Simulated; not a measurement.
# What other settings do to the phonons of Li(100) slab, 3 layers

Which inputs matter for the phonons of Li(100) slab, 3 layers, and which break the run?

Main program and level: unnamed code; DFT PBE, scalar-relativistic, plane waves, PAW.

Most raw output is cut from this account.

## 1. Starting point

The cell holds 3 atoms: 3 Li. Its edges and angles: a = 2.975 Å, b = 2.975 Å, c = 32.436 Å, α = 90.0°, β = 90.0°, γ = 90.0°. Vacuum lies along c.

Structure file:

```cif
data_structure
_symmetry_space_group_name_H-M 'P 1'
_symmetry_Int_Tables_number 1
_cell_length_a 2.9750
_cell_length_b 2.9750
_cell_length_c 32.4360
_cell_angle_alpha 90.000
_cell_angle_beta 90.000
_cell_angle_gamma 90.000
_cell_volume 287.07
loop_
_atom_site_label
_atom_site_type_symbol
_atom_site_fract_x
_atom_site_fract_y
_atom_site_fract_z
_atom_site_occupancy
Li1 Li 0.00000 0.00000 0.18645 1
Li2 Li 0.50000 0.50000 0.25419 1
Li3 Li 0.00000 0.00000 0.32193 1
```

## 2. Modes at Γ

The cell comes from relaxations at this level that are not shown. The zone centre comes first: it holds the modes that light can see, as far as symmetry allows. No field response is asked, since the mesh shows no gap.

The input, input.yaml:

```yaml
crystal:
  lattice:
    - [2.9749506271, 0.0, 0.0]
    - [0.0, 2.9749506271, 0.0]
    - [0.0, 0.0, 32.4359833239]
  atoms:
    - { symbol: Li, position: [0.0, 0.0, 0.1864510301] }
    - { symbol: Li, position: [0.5, 0.5, 0.2541930028] }
    - { symbol: Li, position: [0.0, 0.0, 0.3219349755] }
  periodic: [true, true, false]
kpoints:
  mp_grid: { grid: [12, 12, 1] }
hamiltonian:
  xc: pbe
scf:
  occupations: { method: methfessel_paxton, width: 0.15 }
output:
  eigenvalues: true
phonons:
  method: dfpt
```

Started as:

```sh
> dft run input.yaml --threads 8 --pin off --max-ram 14336MiB --backend cpu --events-out ev --progress --plain --runs-dir out
```

Wall time 7.4 s (8 threads of Intel Xeon Platinum 8488C (Sapphire Rapids), shared host); peak memory 0.9 GiB; 45 s of CPU time.

This step gave:

```yaml
gap_on_the_k_mesh: 0 eV
sum_rule_residual_before_enforcement: 3.67e-5 eV/Å²
point_group: 4/mmm
area_per_atom: 2.95 Å²
highest_optical_mode_at_the_zone_centre_no_lo_to_term: 302.7 cm⁻¹
lowest_optical_zone_centre_mode: 100.4 cm⁻¹
```

Patterns of degenerate modes are one choice out of their space. Modes at Γ:

```
mode  frequency (cm⁻¹)  symmetry
   1               0.0  acoustic
   2               0.0  acoustic
   3               0.0  acoustic
   4             100.4        Eg
   5             100.4        Eg
   6             168.5       A1g
   7             198.8        Eu
   8             198.8        Eu
   9             302.7       A2u
```

Displacements in mode 4 (100.4 cm⁻¹), the largest set to 1:
```
Li1 -0.01 -1.00  0.00
Li2  0.00  0.00  0.00
Li3  0.01  1.00  0.00
```

Displacements in mode 9 (302.7 cm⁻¹), the largest set to 1:
```
Li1  0.00  0.00 -0.50
Li2  0.00  0.00  1.00
Li3  0.00  0.00 -0.50
```

Before it was imposed, the acoustic sum rule was missed by 3.7e-5 eV/Å². Small misses are needed for a sound result but don't prove that mesh and cutoff are converged. The lowest optical mode is real, 100 cm⁻¹.

## 3. Phonons on a q mesh

Stability and thermal properties need the whole zone. Linear response on a 4×4×1 q mesh gives force constants as far as a supercell of that size would.

Edit input.yaml of step 2 so:

```diff
@@ -20 +20,6 @@
   method: dfpt
+  qmesh: [4, 4, 1]
+  temperatures: { t_max: 1000, t_step: 50 }
+  qpath:
+    path: [[0.0, 0.0, 0.0], [0.0, 0.5, 0.0], [0.5, 0.5, 0.0], [0.0, 0.0, 0.0]]
+    npoints: 10
```

Run time: 51 s. Hardware: 8 threads; peak memory 1.3 GiB.

Numbers from this step:

| Property | Result |
| --- | --- |
| sum-rule residual before enforcement | 3.77e-5 eV/Å² |
| lowest frequency on the path | -34.63 cm⁻¹ |
| highest frequency on the path or at a solved wavevector | 348.9 cm⁻¹ |
| lowest mode on the q mesh (acoustic modes at Γ apart) | -28.77 cm⁻¹ |

Frequencies (cm⁻¹) solved at each irreducible wavevector; negative means imaginary. Frequencies by wavevector, by row:

| q in reciprocal lattice units | star | mode 1 | mode 2 | mode 3 | mode 4 | mode 5 | mode 6 | mode 7 | mode 8 | mode 9 |
| --- | --- | --- | --- | --- | --- | --- | --- | --- | --- | --- |
| 0 0 0 | 1 | 0 | 0 | 0 | 100.4 | 100.4 | 168.5 | 198.8 | 198.8 | 302.7 |
| 0 0.25 0 | 4 | -28.8 | 76.6 | 92.7 | 131.9 | 132.9 | 205.7 | 226.1 | 274.7 | 303.2 |
| 0 -0.5 0 | 2 | 24.3 | 26.1 | 118.9 | 128.3 | 205.5 | 226.4 | 286.9 | 314.6 | 314.7 |
| 0.25 0.25 0 | 4 | 115 | 128.4 | 195.8 | 202.1 | 204.6 | 250.5 | 257.2 | 285.3 | 297.5 |
| 0.25 -0.5 0 | 4 | 125.3 | 178.7 | 229.9 | 229.9 | 232.4 | 236.6 | 304.2 | 311.2 | 322.9 |
| -0.5 -0.5 0 | 1 | 140.9 | 160.4 | 247.6 | 290.3 | 290.3 | 327 | 327 | 348.9 | 348.9 |

Symmetry leaves 6 wavevectors to solve. The lowest mode among them, the acoustic zeros apart, lies at q = (0, 0.25, 0) and is imaginary, 28.8i cm⁻¹, so the energy falls along it. Between them the interpolated path dips to 35i cm⁻¹.

## 4. Test: Raman by displacements

The change under test: Raman by displacements. Against the base run the input also has a cap on SCF iterations.

input.yaml, the sections that differ from step 3:

```yaml
scf:
  occupations: { method: methfessel_paxton, width: 0.15 }
  max_iter: 70
phonons:
  method: fd
  supercell: [1, 1, 1]
  raman: true
# crystal, kpoints, hamiltonian, output: as in step 3
```

The job ended after 0.02 s (8 threads; peak memory 0.045 GiB).

The program refused the input before any cycle.

The program's message: “Error: invalid value for `phonons.raman`: set with method: fd — Raman tensors are formed of the response to a field inside a basis, which finite displacements do not solve; remove raman or use method: …”

The fault put into the input: Raman tensors asked of finite displacements.

## 5. Test: a typed displacement of 0.01 Å

The change under test: a typed displacement of 0.01 Å. A short step drowns in force noise and a long one picks up anharmonic terms. Against the base run the input also has finite displacements, to which this key belongs, in place of linear response, in a 2×2×1 supercell.

input.yaml, the sections that differ from step 4:

```yaml
scf:
  occupations: { method: methfessel_paxton, width: 0.15 }
phonons:
  method: fd
  supercell: [2, 2, 1]
  temperatures: { t_max: 1000, t_step: 50 }
  qpath:
    path: [[0.0, 0.0, 0.0], [0.0, 0.5, 0.0], [0.5, 0.5, 0.0], [0.0, 0.0, 0.0]]
    npoints: 10
  amplitude: 0.01
# crystal, kpoints, hamiltonian, output: as in step 4
```

Wall time 12 s (8 threads); peak memory 2.4 GiB; 84 s of CPU time.

Numbers from this step:

```yaml
atoms_in_the_supercell: 12
sum_rule_residual_before_enforcement: 7.07e-4 eV/Å²
lowest_frequency_on_the_path: -34.30 cm⁻¹
```

Patterns of degenerate modes are one choice out of their space. Modes at Γ:

(Unchanged from step 2.)

With finite displacements and a typed displacement of 0.01 Å in place of linear response, the modes at Γ move by less than 0.1 cm⁻¹.

## 6. Results

| Item | Value |
| --- | --- |
| highest optical mode at the zone centre (no LO-TO term), base | 303 cm⁻¹ |
| lowest optical zone-centre mode, base | 100 cm⁻¹ |
| highest optical mode at the zone centre (no LO-TO term), a typed displacement of 0.01 Å | 303 cm⁻¹ |
| lowest optical zone-centre mode, a typed displacement of 0.01 Å | 100 cm⁻¹ |

What this shows: With Raman by displacements the run was refused at the start: Raman tensors asked of finite displacements. With finite displacements and a typed displacement of 0.01 Å in place of linear response, the modes at Γ move by less than 0.1 cm⁻¹. The base run itself has imaginary modes: it ran to its end, but the structure is not a minimum. With no gap, or one that is small against the smearing, the frequencies hang on the k mesh and the smearing, most of all near Kohn anomalies. In a sheet or slab the interpolated bending branch near Γ is rough, since the rotational sum rule isn't imposed. A phonon run warned that its eigensolver left some bands unconverged in a pass. The starting cell was built on a prototype and not taken from a measurement. These are harmonic frequencies at zero temperature: anharmonic shifts, linewidths and thermal expansion are left out.

[Logs are printed without paths, hosts, clocks, repeated set-up lines and the standing remarks that a program may print on its own settings, such as how far it seeks lower states.]

[Hosts, paths, dates, database ids (printed as entryN), source tags and the programs' standing remarks are cut or masked in the printed files.]
